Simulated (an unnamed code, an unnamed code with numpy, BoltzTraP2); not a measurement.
# Strain and the band edges of LiTlF2 (invented, alpha-NaFeO2 type), part 2 of 2

What does a small strain do to the gap and valleys of LiTlF2 (invented, alpha-NaFeO2 type)? The cell was relaxed beforehand at this level; its volume lies 7.8 % under that of the starting entry.

unnamed code; DFT PBEsol, scalar-relativistic, plane waves, PAW.

So far. Step 5 (Strained cell: uniform, -0.5 %): The pressure is 0.77 GPa.

**7. Strained cell: along x, -0.5 %**

The same strain reversed: the difference of the two runs gives the linear term.

Contents of input.yaml:

```yaml
crystal:
  lattice:
    - [1.6157277076, 0.9375284693, 6.0137002556]
    - [-1.6157277076, 0.9375284693, 6.0137002556]
    - [0.0, -1.8750569385, 6.0137002556]
  atoms:
    - { symbol: Li, position: [1.0, 0.0, 0.0] }
    - { symbol: Tl, position: [0.5, 0.5, 0.5] }
    - { symbol: F, position: [0.274508195, 0.274508195, 0.274508195] }
    - { symbol: F, position: [0.725491805, 0.725491805, 0.725491805] }
kpoints:
  mp_grid: { grid: [9, 9, 9] }
hamiltonian:
  xc: pbesol
scf:
  occupations: { method: gaussian, width: 0.01 }
  n_extra_bands: 7
output:
  forces: true
  stress: true
  eigenvalues: true
  eigenstates:
    kpoints:
      - [0.0, 0.5, 0.5]
      - [0.5, 0.0, 0.5]
      - [0.5, 0.5, 0.0]
      - [-0.089325028, -0.438185822, 0.185646726]
      - [-0.089325028, 0.185646726, -0.438185822]
      - [-0.438185822, -0.089325028, 0.185646726]
      - [0.185646726, -0.089325028, -0.438185822]
      - [-0.438185822, 0.185646726, -0.089325028]
      - [0.185646726, -0.438185822, -0.089325028]
  write_potential: true
  volumetric_format: npy
relax:
  adjacent_minimum: "off"
  f_tol: 0.002
  max_steps: 30
```

Launch:

```sh
$ dft run input.yaml --threads 2 --pin off --max-ram 5120MiB --backend cpu --events-out ev --progress --plain --runs-dir out
```

Numbers of over 12 decimals in the logs are rounded to 6 here.

The log of the run:

```text
[...]
Crystal: 4 atoms, lattice volume = 54.657 Å³
Basis set: ecut = 420 eV, 1091 PW (Γ), FFT grids on a1−a2, a2, −a2+a3, exchange–correlation on 48×90×48 points (8 copies of the dense FFT grid, shifted against one another)
Bands: 22, of which v1, the nominal top of the filled ones, is band 15 counted from 1 (14 counted from 0)
Symmetry: 4 space group operations
[...]
--- Relaxed structure (5 steps of the walk, 5 accepted, 0 SCFs on fresh bases) ---
  F+E_penalty+E_count = -13102.59156602 eV   max|allowed force component| = 7.559e-5 eV/Å
  atoms:
    - { symbol: Li, position: [1.0, 5.551115123125783e-17, 0.0] }
    - { symbol: Tl, position: [0.5, 0.5, 0.5] }
    - { symbol: F, position: [0.275821, 0.275821, 0.272083] }
    - { symbol: F, position: [0.724179, 0.724179, 0.727917] }
[key lines of the parts left out:]
SCF converged after 6 iterations
Free energy (F): -13102.591566 eV
Fermi energy:    6.279964 eV
P = ⅓ Tr σ = 0.2252 GPa (2.252 kbar)
```

Run time: 32 s. Hardware: 2 threads of Intel Xeon Platinum 8259CL at 2.50GHz (Skylake/Cascade Lake), shared host; peak memory 0.56 GiB; 63 s of CPU time.

The steps of the relaxation:

```
step  energy less that of the first step (eV)  largest force component (eV/Å)
   1                                   0.0000                          0.0101
   2                                   0.0000                          0.0079
   3                                  -0.0001                          0.0043
   4                                  -0.0001                          0.0058
   5                                  -0.0001                          0.0001
```

Forces are held to the 4 operations that the run works with; a distortion that breaks them can't arise in this run.

The relaxed structure:

```xyz
4
Lattice="1.6157 0.9375 6.0137 -1.6157 0.9375 6.0137 0.0000 -1.8751 6.0137" Properties=species:S:1:pos:R:3 pbc="T T T"
Li    1.6157    0.9375    6.0137
Tl    0.0000    0.0000    9.0206
F     0.0000    0.0070    4.9536
F     0.0000   -0.0070   13.0875
```

From the run's Fermi level; bands 1 to 15 are filled. Levels at the listed points:

```
     k1       k2       k3  band 13 (eV)  band 14 (eV)  band 15 (eV)  band 16 (eV)  band 17 (eV)  band 18 (eV)
      0      0.5      0.5        -2.722        -2.698        -1.375        0.5719         6.587         8.261
    0.5        0      0.5        -2.722        -2.698        -1.375        0.5719         6.587         8.261
    0.5      0.5        0        -2.718        -2.693        -1.409        0.5767         6.565         8.371
-0.0893  -0.4382   0.1856        -3.267        -2.974       -0.7972         2.159         3.571         7.264
-0.0893   0.1856  -0.4382        -3.264        -2.979       -0.8074         2.159         3.593         7.255
-0.4382  -0.0893   0.1856        -3.267        -2.974       -0.7972         2.159         3.571         7.264
 0.1856  -0.0893  -0.4382        -3.264        -2.979       -0.8074         2.159         3.593         7.255
-0.4382   0.1856  -0.0893        -3.265        -2.973       -0.7936         2.143         3.579         7.268
 0.1856  -0.4382  -0.0893        -3.265        -2.973       -0.7936         2.143         3.579         7.268
```

**8. Strained cell: along z, +0.5 %**

A stretch along z gives the potentials and stresses for that axis.

Edit input.yaml of step 7 so:

```diff
@@ -2,5 +2,5 @@
   lattice:
-    - [1.6157277076, 0.9375284693, 6.0137002556]
-    - [-1.6157277076, 0.9375284693, 6.0137002556]
-    - [0.0, -1.8750569385, 6.0137002556]
+    - [1.6238469423, 0.9375284693, 6.0437687568]
+    - [-1.6238469423, 0.9375284693, 6.0437687568]
+    - [0.0, -1.8750569385, 6.0437687568]
   atoms:
```

The log of the run:

```text
[...]
Crystal: 4 atoms, lattice volume = 55.206 Å³
Basis set: ecut = 420 eV, 1107 PW (Γ), FFT grids on a1−a2, a2, −a2+a3, exchange–correlation on 48×90×48 points (8 copies of the dense FFT grid, shifted against one another)
Bands: 22, of which v1, the nominal top of the filled ones, is band 15 counted from 1 (14 counted from 0)
Symmetry: 12 space group operations
[...]
--- Relaxed structure (3 steps of the walk, 3 accepted, 0 SCFs on fresh bases) ---
  F+E_penalty+E_count = -13102.59128770 eV   max|allowed force component| = 6.259e-6 eV/Å
  atoms:
    - { symbol: Li, position: [1.0, 5.551115123125783e-17, 5.551115123125783e-17] }
    - { symbol: Tl, position: [0.5, 0.5, 0.5] }
    - { symbol: F, position: [0.274337, 0.274337, 0.274337] }
    - { symbol: F, position: [0.725663, 0.725663, 0.725663] }
[key lines of the parts left out:]
SCF converged after 6 iterations
Free energy (F): -13102.591288 eV
Fermi energy:    6.148913 eV
P = ⅓ Tr σ = -0.2991 GPa (-2.991 kbar)
```

Wall time 9.5 s (2 threads); peak memory 0.46 GiB; 18 s of CPU time.

From the run's Fermi level; bands 1 to 15 are filled. Levels at the listed points:

```
     k1       k2       k3  band 13 (eV)  band 14 (eV)  band 15 (eV)  band 16 (eV)  band 17 (eV)  band 18 (eV)
      0      0.5      0.5        -2.698        -2.667        -1.394        0.5899         6.557         8.264
    0.5        0      0.5        -2.698        -2.667        -1.394        0.5899         6.557         8.264
    0.5      0.5        0        -2.698        -2.667        -1.394        0.5899         6.557         8.264
-0.0893  -0.4382   0.1856        -3.233        -2.948       -0.8148         2.154         3.571         7.238
-0.0893   0.1856  -0.4382        -3.233        -2.948       -0.8148         2.154         3.571         7.238
-0.4382  -0.0893   0.1856        -3.233        -2.948       -0.8148         2.154         3.571         7.238
 0.1856  -0.0893  -0.4382        -3.233        -2.948       -0.8148         2.154         3.571         7.238
-0.4382   0.1856  -0.0893        -3.233        -2.948       -0.8148         2.154         3.571         7.238
 0.1856  -0.4382  -0.0893        -3.233        -2.948       -0.8148         2.154         3.571         7.238
```

**9. Strained cell: along z, -0.5 %**

The same strain reversed: the difference of the two runs gives the linear term.

Edit input.yaml of step 8 so:

```diff
@@ -2,5 +2,5 @@
   lattice:
-    - [1.6238469423, 0.9375284693, 6.0437687568]
-    - [-1.6238469423, 0.9375284693, 6.0437687568]
-    - [0.0, -1.8750569385, 6.0437687568]
+    - [1.6238469423, 0.9375284693, 5.9836317543]
+    - [-1.6238469423, 0.9375284693, 5.9836317543]
+    - [0.0, -1.8750569385, 5.9836317543]
   atoms:
```

The log of the run:

```text
[...]
Crystal: 4 atoms, lattice volume = 54.657 Å³
Basis set: ecut = 420 eV, 1093 PW (Γ), FFT grids on a1−a2, a2, −a2+a3, exchange–correlation on 48×90×48 points (8 copies of the dense FFT grid, shifted against one another)
Bands: 22, of which v1, the nominal top of the filled ones, is band 15 counted from 1 (14 counted from 0)
Symmetry: 12 space group operations
[...]
--- Relaxed structure (3 steps of the walk, 3 accepted, 0 SCFs on fresh bases) ---
  F+E_penalty+E_count = -13102.59128240 eV   max|allowed force component| = 4.011e-6 eV/Å
  atoms:
    - { symbol: Li, position: [1.0, 0.0, -5.551115123125783e-17] }
    - { symbol: Tl, position: [0.5, 0.5, 0.5] }
    - { symbol: F, position: [0.274678, 0.274678, 0.274678] }
    - { symbol: F, position: [0.725322, 0.725322, 0.725322] }
[key lines of the parts left out:]
SCF converged after 6 iterations
Free energy (F): -13102.591282 eV
Fermi energy:    6.308333 eV
P = ⅓ Tr σ = 0.3033 GPa (3.033 kbar)
```

The job ended after 9.2 s (2 threads; peak memory 0.46 GiB).

From the run's Fermi level; bands 1 to 15 are filled. Levels at the listed points:

```
     k1       k2       k3  band 13 (eV)  band 14 (eV)  band 15 (eV)  band 16 (eV)  band 17 (eV)  band 18 (eV)
      0      0.5      0.5        -2.741        -2.729        -1.402        0.5907         6.544         8.254
    0.5        0      0.5        -2.741        -2.729        -1.402        0.5907         6.544         8.254
    0.5      0.5        0        -2.741        -2.729        -1.402        0.5907         6.544         8.254
-0.0893  -0.4382   0.1856        -3.291            -3       -0.8156          2.16         3.574         7.227
-0.0893   0.1856  -0.4382        -3.291            -3       -0.8156          2.16         3.574         7.227
-0.4382  -0.0893   0.1856        -3.291            -3       -0.8156          2.16         3.574         7.227
 0.1856  -0.0893  -0.4382        -3.291            -3       -0.8156          2.16         3.574         7.227
-0.4382   0.1856  -0.0893        -3.291            -3       -0.8156          2.16         3.574         7.227
 0.1856  -0.4382  -0.0893        -3.291            -3       -0.8156          2.16         3.574         7.227
```

**10. Deformation potentials**

Levels of different cells share no zero. Differences between bands need none; single edges are taken against a deep semicore band.

This step: DFT PBEsol, scalar-relativistic, plane waves, PAW (unnamed code with numpy post-processing).

Numbers from this step:

* modulus for uniform scaling (Voigt): 49.8 GPa
* conduction volume potential: 4.652 eV, from the deepest semicore band
* valence volume potential: 0.339 eV, from the deepest semicore band
* longitudinal constants: 56.5, 56.5, 114.2 GPa, along x, y and z of the run's Cartesian frame, ions relaxed
* effective acoustic potentials: 6.57, 2.82 eV, electrons and holes, as the scattering model takes them: the volume part, with a shear part where a uniaxial potential or b and d were obtained; below cubic symmetry the r.m.s. over the strain directions that were run, each counted once
* bulk modulus: 47.3 GPa
* volume deformation potential of the gap: 4.313 eV, dE_gap/dlnV
* pressure coefficient of the gap: -114.1 meV/GPa

Central differences at +-0.005; hydro per unit volume strain; mean over a degenerate set; potential at the nuclei: smooth potential under a Gaussian of 0.2 Å, mean over atoms; neither reference gives absolute potentials. Deformation, by row:

```
strain        band              point  kx (Å⁻¹)  ky (Å⁻¹)  kz (Å⁻¹)  dE/d(strain), from the electrostatic potential at the nuclei (eV)  the same from the deepest semicore band (eV)  lowest branch less the mean (eV)  highest branch less the mean (eV)
 hydro  conduction                  F     0.967     0.558    -0.348                                                                  -                                         4.652                                 -                                  -
 hydro     valence  (0.09,0.44,-0.19)     0.675    -1.004    -0.119                                                                  -                                         0.339                                 -                                  -
    xx  conduction                  F     0.967     0.558    -0.348                                                                  -                                         8.982                                 -                                  -
    xx  conduction                  F         0    -1.117    -0.348                                                                  -                                         8.012                                 -                                  -
    xx     valence  (0.09,0.44,-0.19)     0.675    -1.004    -0.119                                                                  -                                         1.673                                 -                                  -
    xx     valence  (0.09,0.44,-0.19)    -0.532     1.086    -0.119                                                                  -                                          3.68                                 -                                  -
    xx     valence  (0.09,0.44,-0.19)    -1.207    -0.083    -0.119                                                                  -                                         0.968                                 -                                  -
    zz  conduction                  F     0.967     0.558    -0.348                                                                  -                                        -3.357                                 -                                  -
    zz     valence  (0.09,0.44,-0.19)     0.675    -1.004    -0.119                                                                  -                                        -3.192                                 -                                  -
```

One per cent more volume, by uniform scaling, moves the gap of 1.41 eV by +43 meV.

**11. What came out**

| Item | Value |
| --- | --- |
| modulus for uniform scaling (Voigt) | 49.8 GPa |
| conduction volume potential | 4.652 eV, from the deepest semicore band |
| valence volume potential | 0.339 eV, from the deepest semicore band |
| longitudinal constants | 56.5, 56.5, 114.2 GPa, along x, y and z of the run's Cartesian frame, ions relaxed |
| effective acoustic potentials | 6.57, 2.82 eV, electrons and holes, as the scattering model takes them: the volume part, with a shear part where a uniaxial potential or b and d were obtained; below cubic symmetry the r.m.s. over the strain directions that were run, each counted once |
| bulk modulus | 47.3 GPa |
| volume deformation potential of the gap | 4.313 eV, dE_gap/dlnV |
| pressure coefficient of the gap | -114.1 meV/GPa |

The gap changes by 4.31 eV per unit of uniform volume strain, and by -114 meV per GPa of hydrostatic pressure. Uniform shrinking of the cell narrows the gap. Pressure strains the axes unevenly, so the pressure coefficient follows from the strain along each axis and is not the volume potential over the bulk modulus. Differences between bands need no reference. Shifts of a single edge depend on the reference, and the one used here is not absolute. Spin–orbit coupling is left out, which can shift and split bands of the heavier elements. The structure was built on a prototype and is not known to exist; its stability against other structures was not tested. A valley off the symmetry points is so flat that its masses mean little at room temperature. Heavy hole masses rest on level differences of a few meV, which the changing plane-wave count disturbs at this cutoff; they can be off by a quarter. Below cubic symmetry pressure strains the axes unequally, so the pressure coefficient is built from the potentials along the axes and differs from −a/B.

[Launcher and loader lines and one remark on files are left out of these logs.]

[Logs are printed without paths, hosts, clocks, repeated set-up lines and the standing remarks that a program may print on its own settings, such as how far it seeks lower states.]

[Hosts, paths, dates, database ids (printed as entryN), source tags and the programs' standing remarks are cut or masked in the printed files.]
